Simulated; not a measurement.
# Residual resistivity of an alloy: Cu(111) with 4 layers of random Cu-Pd, 2x2

Wanted: resistance against the alloy's length, first Cu(111) with 4 layers of random Cu-Pd, 2x2.

Main program and level: unnamed code; plane-wave DFT, PBE, PAW files; ballistic transport by layer matching (Landauer), zero bias; PAW set soft_1.

## Step 1: Starting point

The cell holds 40 atoms: 36 Cu and 4 Pd. Cell: a = 5.112 Å, b = 5.112 Å, c = 20.923 Å, α = 93.5°, β = 86.5°, γ = 120.0°. It derives from Cu. Regions: lead, 24 atoms (24 Cu); scattering region, 16 atoms (4 Pd and 12 Cu). The structure is stacked along c, and the current runs across the ab planes.

## Step 2: With 4 alloy layers

In 4 layers a share of 0.25 of the sites is given to Pd at random. The layers about the cell's end stay perfect and serve as the lead. Disorder leaves little or no symmetry, which makes such runs dear. Energies from -0.05 to 0.05 eV in steps of 0.05 eV are too few for the program's thermal sum, so it prints no conductance; for a metal the transmission near the Fermi level serves, at a fraction of the cost.

The input, input.yaml:

```yaml
crystal:
  lattice:
    - [5.1123254594, 0.0, 0.0]
    - [-2.5561627297, 4.4274037203, 0.0]
    - [1.2780813649, -0.73790062, 20.8709812911]
  atoms:
    - { symbol: Cu, position: [0.9916666667, 0.0083333333, 0.05] }
    - { symbol: Cu, position: [0.9916666667, 0.5083333333, 0.05] }
    - { symbol: Cu, position: [0.4916666667, 0.0083333333, 0.05] }
    - { symbol: Cu, position: [0.4916666667, 0.5083333333, 0.05] }
    - { symbol: Cu, position: [0.1416666667, 0.3583333333, 0.15] }
    - { symbol: Cu, position: [0.1416666667, 0.8583333333, 0.15] }
    - { symbol: Cu, position: [0.6416666667, 0.3583333333, 0.15] }
    - { symbol: Cu, position: [0.6416666667, 0.8583333333, 0.15] }
    - { symbol: Cu, position: [0.2916666667, 0.2083333333, 0.25] }
    - { symbol: Cu, position: [0.2916666667, 0.7083333333, 0.25] }
    - { symbol: Cu, position: [0.7916666667, 0.2083333333, 0.25] }
    - { symbol: Cu, position: [0.7916666667, 0.7083333333, 0.25] }
    - { symbol: Pd, position: [0.9416666667, 0.0583333333, 0.35] }
    - { symbol: Pd, position: [0.9416666667, 0.5583333333, 0.35] }
    - { symbol: Cu, position: [0.4416666667, 0.0583333333, 0.35] }
    - { symbol: Cu, position: [0.4416666667, 0.5583333333, 0.35] }
    - { symbol: Cu, position: [0.0916666667, 0.4083333333, 0.45] }
    - { symbol: Cu, position: [0.0916666667, 0.9083333333, 0.45] }
    - { symbol: Cu, position: [0.5916666667, 0.4083333333, 0.45] }
    - { symbol: Pd, position: [0.5916666667, 0.9083333333, 0.45] }
    - { symbol: Cu, position: [0.2416666667, 0.2583333333, 0.55] }
    - { symbol: Cu, position: [0.2416666667, 0.7583333333, 0.55] }
    - { symbol: Cu, position: [0.7416666667, 0.2583333333, 0.55] }
    - { symbol: Cu, position: [0.7416666667, 0.7583333333, 0.55] }
    - { symbol: Pd, position: [0.8916666667, 0.1083333333, 0.65] }
    - { symbol: Cu, position: [0.8916666667, 0.6083333333, 0.65] }
    - { symbol: Cu, position: [0.3916666667, 0.1083333333, 0.65] }
    - { symbol: Cu, position: [0.3916666667, 0.6083333333, 0.65] }
    - { symbol: Cu, position: [0.0416666667, 0.4583333333, 0.75] }
    - { symbol: Cu, position: [0.0416666667, 0.9583333333, 0.75] }
    - { symbol: Cu, position: [0.5416666667, 0.4583333333, 0.75] }
    - { symbol: Cu, position: [0.5416666667, 0.9583333333, 0.75] }
    - { symbol: Cu, position: [0.1916666667, 0.3083333333, 0.85] }
    - { symbol: Cu, position: [0.1916666667, 0.8083333333, 0.85] }
    - { symbol: Cu, position: [0.6916666667, 0.3083333333, 0.85] }
    - { symbol: Cu, position: [0.6916666667, 0.8083333333, 0.85] }
    - { symbol: Cu, position: [0.8416666667, 0.1583333333, 0.95] }
    - { symbol: Cu, position: [0.8416666667, 0.6583333333, 0.95] }
    - { symbol: Cu, position: [0.3416666667, 0.1583333333, 0.95] }
    - { symbol: Cu, position: [0.3416666667, 0.6583333333, 0.95] }
kpoints:
  mp_grid: { grid: [5, 5, 1] }
hamiltonian:
  xc: pbe
  pseudopotentials: { kind: paw, paw: { folder: soft_1 } }
scf:
  occupations: { method: fermi_dirac, width: 0.1 }
output:
  transmission:
    leads: [[0, 4]]
    kmesh: [10, 10]
    e_range: [-0.05, 0.05]
    de: 0.05
  write_potential: true
  write_density: true
  volumetric_format: npy
```

The run is started by

```
$ dft run input.yaml --threads 4 --pin off --max-ram 15360MiB --backend cpu --events-out ev --progress --plain --runs-dir out
```

Numbers of over 12 decimals in the logs are rounded to 6 here.

The program printed:

```text
Engine: dft, aarch64-unknown-linux-gnu
Pseudopotentials: kind: paw
Pseudopotential: Cu, paw, valence charge 19, recommended cutoff 420 eV (normal), soft_1/Cu.paw
Pseudopotential: Pd, paw, valence charge 18, recommended cutoff 420 eV (normal), soft_1/Pd.paw
Functional definition: PBE
  parameter kappa = 0.804
  parameter beta = 0.066725
  exchange = pbe_x(kappa = kappa, mu = beta*pi^2/3)
  correlation = pbe_c(beta = beta)
Crystal: 40 atoms, lattice volume = 472.401 Å³
Basis set: ecut = 420 eV, 9295 PW (Γ)
Bands: 454, of which v1, the nominal top of the filled ones, is band 378 counted from 1 (377 counted from 0)
Symmetry: 1 space group operations
Space group: P1 (ITA 1), of the structure as read, at distance tolerance 7.8e-5 Å
k-points: 13 of 25 (time reversal used)
Non-local potential: Cu, projectors of the file, l = 0: 3, l = 1: 2, l = 2: 3, l = 3: 1
Non-local potential: Pd, projectors of the file, l = 0: 2, l = 1: 2, l = 2: 2, l = 3: 1
PAW form: soft (Blöchl's): semilocal exchange-correlation on the pseudo side does not see the compensation charge
PAW one-centre angular grid: Cu, 590 points (default); XC on 64 Gauss nodes
PAW one-centre angular grid: Pd, 590 points (default); XC on 64 Gauss nodes
Initial density: superposition of atomic densities (chi_scale 0.1, normalization cell, long waves of neutral atoms (reshape's long-wave potential 3.87 eV rms, cloud 2.71 Å wide))
Initial wavefunctions: pseudopotential atomic-orbital guess
Functional: x = pbe(κ = 0.804, μ = 0.219515), c = pbe(β = 0.066725)
SCF iter   1: F=—  HF=-266457.427922 eV  |F-HF|=—  |Δ(HF+E_count)|=         —  Δρ=2.72e-1  dr2=1.16e3  ethr=3.10e-3  ⟨swp⟩=4.3  Hψ=17426  notcnv=0  defer=53
preconditioner: auto → Kerker (q_TF=auto, 2.951 Å⁻¹)  [metal: Δε(μ)=0.023 eV  Ē_g=9.539 eV  σ=0.100 eV  W_gap=0.06  n_scr=218 (ndim 8)  ℏωp=35.7 eV  f_vac=0.000  D(μ)=18.33/eV (n_scr^D=144)]
SCF iter   2: F=—  HF=-266412.954292 eV  |F-HF|=—  |Δ(HF+E_count)|=    4.45e1  Δρ=1.20e-1  dr2=3.58e2  ethr=3.10e-3  ⟨swp⟩=2.0  Hψ=11590  notcnv=0  defer=643
SCF iter   3: F=—  HF=-266402.436195 eV  |F-HF|=—  |Δ(HF+E_count)|=    1.05e1  Δρ=6.53e-2  dr2=2.14e1  ethr=3.10e-3  ⟨swp⟩=2.0  Hψ=9731  notcnv=0  defer=685
SCF iter   4: F=—  HF=-266399.008987 eV  |F-HF|=—  |Δ(HF+E_count)|=    3.43e0  Δρ=1.82e-2  dr2=1.05e1  ethr=2.83e-3  ⟨swp⟩=2.0  Hψ=8614  notcnv=0  defer=699
SCF iter   5: F=—  HF=-266398.885591 eV  |F-HF|=—  |Δ(HF+E_count)|=   1.23e-1  Δρ=7.85e-3  dr2=3.43e0  ethr=1.39e-3  ⟨swp⟩=2.1  Hψ=5644  notcnv=0  defer=699
SCF iter   6: F=—  HF=-266398.778389 eV  |F-HF|=—  |Δ(HF+E_count)|=   1.07e-1  Δρ=1.29e-2  dr2=2.11e0  ethr=4.54e-4  ⟨swp⟩=2.1  Hψ=7131  notcnv=0  defer=703
SCF iter   7: F=—  HF=-266398.684153 eV  |F-HF|=—  |Δ(HF+E_count)|=   9.42e-2  Δρ=2.31e-3  dr2=3.71e-1  ethr=2.80e-4  ⟨swp⟩=1.5  Hψ=6551  notcnv=0  defer=704
SCF iter   8: F=—  HF=-266398.679006 eV  |F-HF|=—  |Δ(HF+E_count)|=   5.15e-3  Δρ=2.03e-3  dr2=1.50e-1  ethr=4.90e-5  ⟨swp⟩=1.1  Hψ=5419  notcnv=0  defer=704
SCF iter   9: F=—  HF=-266398.676425 eV  |F-HF|=—  |Δ(HF+E_count)|=   2.58e-3  Δρ=5.30e-4  dr2=1.99e-2  ethr=1.99e-5  ⟨swp⟩=1.0  Hψ=5176  notcnv=0  defer=704
SCF iter  10: F=—  HF=-266398.676670 eV  |F-HF|=—  |Δ(HF+E_count)|=   2.46e-4  Δρ=2.54e-4  dr2=1.15e-3  ethr=2.63e-6  ⟨swp⟩=1.0  Hψ=5176  notcnv=0  defer=704
SCF iter  11: F=—  HF=-266398.676686 eV  |F-HF|=—  |Δ(HF+E_count)|=   1.57e-5  Δρ=3.21e-4  dr2=1.46e-3  ethr=1.52e-7  ⟨swp⟩=2.0  Hψ=8219  notcnv=0  defer=704
SCF iter  12: F=—  HF=-266398.676602 eV  |F-HF|=—  |Δ(HF+E_count)|=   8.44e-5  Δρ=5.45e-5  dr2=6.55e-5  ethr=1.52e-7  ⟨swp⟩=1.2  Hψ=5178  notcnv=0  defer=704
SCF iter  13: F=—  HF=-266398.676508 eV  |F-HF|=—  |Δ(HF+E_count)|=   9.35e-5  Δρ=2.95e-5  dr2=1.41e-5  ethr=8.67e-9  ⟨swp⟩=2.2  Hψ=8079  notcnv=0  defer=704
SCF iter  14: F=—  HF=-266398.676507 eV  |F-HF|=—  |Δ(HF+E_count)|=   5.60e-7  Δρ=1.69e-5  dr2=3.70e-6  ethr=1.87e-9  ⟨swp⟩=2.1  Hψ=9206  notcnv=0  defer=704
SCF iter  15: F=—  HF=-266398.676507 eV  |F-HF|=—  |Δ(HF+E_count)|=   2.36e-7  Δρ=9.17e-6  dr2=8.02e-7  ethr=4.90e-10  ⟨swp⟩=2.0  Hψ=8420  notcnv=0  defer=704
SCF iter  16: F=—  HF=-266398.676507 eV  |F-HF|=—  |Δ(HF+E_count)|=   4.66e-8  Δρ=4.50e-6  dr2=1.62e-7  ethr=1.06e-10  ⟨swp⟩=2.0  Hψ=7131  notcnv=0  defer=704
SCF iter  17: F=-266398.676507 eV  HF=-266398.676507 eV  |F-HF|=4.09e-8  |Δ(HF+E_count)|=   8.27e-9  Δρ=1.45e-6  dr2=3.99e-8  ethr=1.32e-11  ⟨swp⟩=8.2  Hψ=21822  notcnv=0
SCF 1 converged in 17 iterations: F = -266398.676507 eV  dr2 = 3.99e-8
  greatest PAW one-centre occupation: 1.000 electrons in one spin orbital (limit 2), on the Cu atom at site 15 (counted from 0), in its partial waves of l = 0
transmission: 162 of 1560 steps passed
transmission: 315 of 1560 steps passed
[...]
transmission: 1560 of 1560 steps passed
SCF converged after 17 iterations
Free energy (F): -266398.676507 eV
Harris-Foulkes:  -266398.676507 eV  (|F-HF|=4.09e-8)
Internal energy: -266398.219106 eV  (E = F + TS)
E sigma→0 (E₀):  -266398.447807 eV
Entropy (-TS):   -0.457401 eV (-11.435 meV/atom)
Fermi energy:    17.318709 eV
--- Per-component energies (eV) ---
  E_band       = -13325.815205
  E_kinetic    = 11241.898031
  E_local      = -168384.461312  (includes V_loc(G=0)·N_el)
  E_nonlocal   = 33520.603374
  E_hartree    = 71308.337393
  E_xc         = -3049.203607
  E_vxc        = -3923.442782  (∫ρ·V_xc dr)
  E_paw        = -80583.692647  (= ΣΔE_a)
  E_vpaw       = -28397.097539  (= ΣTr[D̂ρ^β])
  E_aug_tail   = 0.038033  (compensation charges beyond the density's cutoff)
  E_ewald      = -130451.738372
  E_smearing   = -0.457401  (= −TS)
  E_closure    = -0.000000  (closes the sum)
  Σ components = -266398.676507   (vs F -266398.676507, Δ=0.00e0)
--- Band table (eV; the first three rows and the last of 13) ---
  k-point 0: bands = [... 374 lower, 17.0615, 17.3903, 17.4055, 17.8118, 17.8453, 17.9056, 17.9198, 18.1670, ... 72 higher]
  k-point 1: bands = [... 374 lower, 16.9324, 16.9935, 17.1842, 17.2776, 17.3063, 17.4719, 17.6345, 17.6791, ... 72 higher]
  k-point 2: bands = [... 374 lower, 17.0782, 17.2052, 17.3028, 17.4315, 17.4646, 17.5068, 17.6228, 17.7816, ... 72 higher]
  k-point 12: bands = [... 374 lower, 16.5301, 16.7404, 16.8796, 17.2751, 17.3524, 17.5687, 17.6104, 17.8860, ... 72 higher]
--- Transmission ---
  basis      : 199 plane waves across, 30 finite elements along
  points     : 52, standing for a mesh of 10 x 10
  energies   : 3 from -0.050000 to 0.050000 eV about the Fermi level, 0.050000 eV apart; the leads are filled to 0.000000 eV, and channels, transmission and decay are at 0.000000 eV
  crystal 0  : Cu4, at the sites [0, 4], period 2.0871 Å, over 12.52 Å; its Hamiltonian steps by up to 7.2 meV
    offset         : up to 0.0000 Å between an atom of the period and one for which it stands
    channels       : 3.210000e0 a spin
    conductance    : none, the energies end too early or step too widely for 300 K: set another output.transmission.e_range or a lower de, or, where they end at an eighth of basis.ecutwfc, a higher one
  junction   : crystal 0 to crystal 0, 0.70 to 19.48 Å
    transmission   : 2.338983e0 a spin
    conductance    : none, the energies end too early or step too widely for 300 K: set another output.transmission.e_range or a lower de, or, where they end at an eighth of basis.ecutwfc, a higher one
```

Elapsed: 11 min, on 4 threads of Arm Neoverse V1, shared host; peak memory 4.9 GiB; 39 min of CPU time.

In the SCF lines HF is the Harris–Foulkes energy and dr2 the Hartree energy of the density residual, in eV; the loop may stop once dr2 is under the threshold and the program's other checks hold. Hψ counts applications of the Hamiltonian.

This step gave:

- free energy: -266398.6765 eV
- energy at zero smearing: -266398.4478 eV
- Fermi energy: 17.32 eV
- cell area: 22.63 Å²
- transmission per spin nearest the Fermi level: 2.339
- open channels per spin nearest the Fermi level: 3.21
- step of the lead's potential: 7.2 meV

Per spin. Table of transmission, zone mean by energy, zero at the Fermi level:

```csv
energy (eV),"transmission, zone mean"
-0.0500,2.31
0.0000,2.34
0.0500,2.38
```

Per spin. The open channels, zone mean, lead stays at 3.21 for energy from -0.05 to 0.05 eV.

Transmission over k1 and k2. At 0.0000 eV from the Fermi level.

Ten even steps from '_' (1.50) to '@' (2.88):
```
==--++@@++--==@@%%@@
%%==++####++==%%####
**%%**%%__%%**%%****
..::==--@@@@--==::..
====++**@@@@@@**++==
....::==--@@@@--==::
******%%**%%__%%**%%
%%####%%==++####++==
==@@%%@@==--++@@++--
--==@@@@==--==@@@@==
```
Columns: k1 (b1) from -0.5 to 0.4; rows upwards: k2 (b2) from -0.5 to 0.4.

Open channels over k1 and k2. At 0.0000 eV from the Fermi level.

Ten even steps from '_' (3.00) to '@' (4.00):
```
__@@______@@________
____@@____@@________
______@@__@@________
____________________
@@@@@@@@______@@@@@@
____________________
__________@@__@@____
__________@@____@@__
__________@@______@@
@@________@@________
```
Columns: k1 (b1) from -0.5 to 0.4; rows upwards: k2 (b2) from -0.5 to 0.4.

Over the solved energies the transmission per spin lies between 2.31 and 2.38, out of 3.21 channels of the lead on average (up to 3.21).

## Step 3: With 8 alloy layers

In 8 layers a share of 0.25 of the sites is given to Pd at random. A fresh draw is used; the growth of the resistance with length is what counts.

System of this step: Cu(111) with 8 layers of random Cu-Pd, 2x2. The cell holds 56 atoms: 48 Cu and 8 Pd. Cell: a = 5.112 Å, b = 5.112 Å, c = 29.257 Å, α = 87.5°, β = 92.5°, γ = 120.0°. It derives from Cu. Regions: lead, 24 atoms (24 Cu); scattering region, 32 atoms (24 Cu and 8 Pd). The structure is stacked along c, and the current runs across the ab planes.

The input, input.yaml:

```yaml
crystal:
  lattice:
    - [5.1123254594, 0.0, 0.0]
    - [-2.5561627297, 4.4274037203, 0.0]
    - [-1.2780813649, 0.73790062, 29.2193738075]
  atoms:
    - { symbol: Cu, position: [0.005952381, 0.994047619, 0.0357142857] }
    - { symbol: Cu, position: [0.005952381, 0.494047619, 0.0357142857] }
    - { symbol: Cu, position: [0.505952381, 0.994047619, 0.0357142857] }
    - { symbol: Cu, position: [0.505952381, 0.494047619, 0.0357142857] }
    - { symbol: Cu, position: [0.1845238095, 0.3154761905, 0.1071428571] }
    - { symbol: Cu, position: [0.1845238095, 0.8154761905, 0.1071428571] }
    - { symbol: Cu, position: [0.6845238095, 0.3154761905, 0.1071428571] }
    - { symbol: Cu, position: [0.6845238095, 0.8154761905, 0.1071428571] }
    - { symbol: Cu, position: [0.3630952381, 0.1369047619, 0.1785714286] }
    - { symbol: Cu, position: [0.3630952381, 0.6369047619, 0.1785714286] }
    - { symbol: Cu, position: [0.8630952381, 0.1369047619, 0.1785714286] }
    - { symbol: Cu, position: [0.8630952381, 0.6369047619, 0.1785714286] }
    - { symbol: Cu, position: [0.0416666667, 0.9583333333, 0.25] }
    - { symbol: Pd, position: [0.0416666667, 0.4583333333, 0.25] }
    - { symbol: Cu, position: [0.5416666667, 0.9583333333, 0.25] }
    - { symbol: Pd, position: [0.5416666667, 0.4583333333, 0.25] }
    - { symbol: Pd, position: [0.2202380952, 0.2797619048, 0.3214285714] }
    - { symbol: Cu, position: [0.2202380952, 0.7797619048, 0.3214285714] }
    - { symbol: Cu, position: [0.7202380952, 0.2797619048, 0.3214285714] }
    - { symbol: Pd, position: [0.7202380952, 0.7797619048, 0.3214285714] }
    - { symbol: Cu, position: [0.3988095238, 0.1011904762, 0.3928571429] }
    - { symbol: Cu, position: [0.3988095238, 0.6011904762, 0.3928571429] }
    - { symbol: Cu, position: [0.8988095238, 0.1011904762, 0.3928571429] }
    - { symbol: Cu, position: [0.8988095238, 0.6011904762, 0.3928571429] }
    - { symbol: Cu, position: [0.0773809524, 0.9226190476, 0.4642857143] }
    - { symbol: Cu, position: [0.0773809524, 0.4226190476, 0.4642857143] }
    - { symbol: Cu, position: [0.5773809524, 0.9226190476, 0.4642857143] }
    - { symbol: Cu, position: [0.5773809524, 0.4226190476, 0.4642857143] }
    - { symbol: Cu, position: [0.255952381, 0.244047619, 0.5357142857] }
    - { symbol: Pd, position: [0.255952381, 0.744047619, 0.5357142857] }
    - { symbol: Cu, position: [0.755952381, 0.244047619, 0.5357142857] }
    - { symbol: Cu, position: [0.755952381, 0.744047619, 0.5357142857] }
    - { symbol: Cu, position: [0.4345238095, 0.0654761905, 0.6071428571] }
    - { symbol: Pd, position: [0.4345238095, 0.5654761905, 0.6071428571] }
    - { symbol: Cu, position: [0.9345238095, 0.0654761905, 0.6071428571] }
    - { symbol: Cu, position: [0.9345238095, 0.5654761905, 0.6071428571] }
    - { symbol: Cu, position: [0.1130952381, 0.8869047619, 0.6785714286] }
    - { symbol: Pd, position: [0.1130952381, 0.3869047619, 0.6785714286] }
    - { symbol: Cu, position: [0.6130952381, 0.8869047619, 0.6785714286] }
    - { symbol: Cu, position: [0.6130952381, 0.3869047619, 0.6785714286] }
    - { symbol: Cu, position: [0.2916666667, 0.2083333333, 0.75] }
    - { symbol: Cu, position: [0.2916666667, 0.7083333333, 0.75] }
    - { symbol: Pd, position: [0.7916666667, 0.2083333333, 0.75] }
    - { symbol: Cu, position: [0.7916666667, 0.7083333333, 0.75] }
    - { symbol: Cu, position: [0.4702380952, 0.0297619048, 0.8214285714] }
    - { symbol: Cu, position: [0.4702380952, 0.5297619048, 0.8214285714] }
    - { symbol: Cu, position: [0.9702380952, 0.0297619048, 0.8214285714] }
    - { symbol: Cu, position: [0.9702380952, 0.5297619048, 0.8214285714] }
    - { symbol: Cu, position: [0.1488095238, 0.8511904762, 0.8928571429] }
    - { symbol: Cu, position: [0.1488095238, 0.3511904762, 0.8928571429] }
    - { symbol: Cu, position: [0.6488095238, 0.8511904762, 0.8928571429] }
    - { symbol: Cu, position: [0.6488095238, 0.3511904762, 0.8928571429] }
    - { symbol: Cu, position: [0.3273809524, 0.1726190476, 0.9642857143] }
    - { symbol: Cu, position: [0.3273809524, 0.6726190476, 0.9642857143] }
    - { symbol: Cu, position: [0.8273809524, 0.1726190476, 0.9642857143] }
    - { symbol: Cu, position: [0.8273809524, 0.6726190476, 0.9642857143] }
kpoints:
  mp_grid: { grid: [5, 5, 1] }
hamiltonian:
  xc: pbe
  pseudopotentials: { kind: paw, paw: { folder: soft_1 } }
scf:
  occupations: { method: fermi_dirac, width: 0.1 }
output:
  transmission:
    leads: [[0, 4]]
    kmesh: [10, 10]
    e_range: [-0.05, 0.05]
    de: 0.05
  write_potential: true
  write_density: true
  volumetric_format: npy
```

The program printed:

```text
[...]
Crystal: 56 atoms, lattice volume = 661.361 Å³
Basis set: ecut = 420 eV, 12983 PW (Γ)
Bands: 634, of which v1, the nominal top of the filled ones, is band 528 counted from 1 (527 counted from 0)
Symmetry: 1 space group operations
[...]
k-points: 13 of 25 (time reversal used)
[...]
SCF iter   1: F=—  HF=-373886.580157 eV  |F-HF|=—  |Δ(HF+E_count)|=         —  Δρ=2.75e-1  dr2=2.09e3  ethr=3.10e-3  ⟨swp⟩=4.2  Hψ=24278  notcnv=0  defer=100
[...]
SCF iter  18: F=-373792.319115 eV  HF=-373792.319115 eV  |F-HF|=4.98e-8  |Δ(HF+E_count)|=   3.32e-9  Δρ=1.44e-6  dr2=5.66e-8  ethr=9.47e-12  ⟨swp⟩=8.5  Hψ=30841  notcnv=0
SCF 1 converged in 18 iterations: F = -373792.319115 eV  dr2 = 5.66e-8
[...]
transmission: 231 of 2288 steps passed
transmission: 459 of 2288 steps passed
[...]
transmission: 2288 of 2288 steps passed
SCF converged after 18 iterations
Free energy (F): -373792.319115 eV
[...]
Internal energy: -373791.679336 eV  (E = F + TS)
E sigma→0 (E₀):  -373791.999226 eV
Entropy (-TS):   -0.639779 eV (-11.425 meV/atom)
Fermi energy:    17.716419 eV
[...]
--- Band table (eV; the first three rows and the last of 13) ---
  k-point 0: bands = [... 524 lower, 17.6170, 17.9222, 17.9555, 17.9866, 18.0421, 18.2931, 18.3415, 18.5275, ... 102 higher]
  k-point 1: bands = [... 524 lower, 17.4899, 17.6116, 17.6607, 17.6944, 17.8003, 17.8765, 17.9317, 18.0067, ... 102 higher]
  k-point 2: bands = [... 524 lower, 17.5104, 17.6444, 17.7236, 17.7536, 17.7826, 17.9230, 17.9828, 18.2505, ... 102 higher]
  k-point 12: bands = [... 524 lower, 17.1946, 17.3370, 17.3854, 17.4490, 17.5485, 17.5629, 17.8314, 18.2290, ... 102 higher]
--- Transmission ---
  basis      : 199 plane waves across, 44 finite elements along
  points     : 52, standing for a mesh of 10 x 10
[...]
channels       : 3.210000e0 a spin
[...]
junction   : crystal 0 to crystal 0, 0.70 to 27.83 Å
    transmission   : 2.019028e0 a spin
[...]
```

The job ended after 21 min (4 threads; peak memory 8.4 GiB).

Numbers from this step:

| Item | Value |
| --- | --- |
| free energy | -373792.3191 eV |
| energy at zero smearing | -373791.9992 eV |
| Fermi energy | 17.72 eV |
| transmission per spin nearest the Fermi level | 2.019 |
| step of the lead's potential | 6.7 meV |

Per spin. Table of transmission, zone mean by energy, zero at the Fermi level:

```csv
energy (eV),"transmission, zone mean"
-0.0500,1.95
0.0000,2.02
0.0500,2.02
```

Over the solved energies the transmission per spin lies between 1.95 and 2.02, out of 3.21 channels of the lead on average (up to 3.21).

(Continued in part 2 of 2.)

[Logs are printed without paths, hosts, clocks, repeated set-up lines and the standing remarks that a program may print on its own settings, such as how far it seeks lower states.]

[Hosts, paths, dates, database ids (printed as entryN), source tags and the programs' standing remarks are cut or masked in the printed files.]
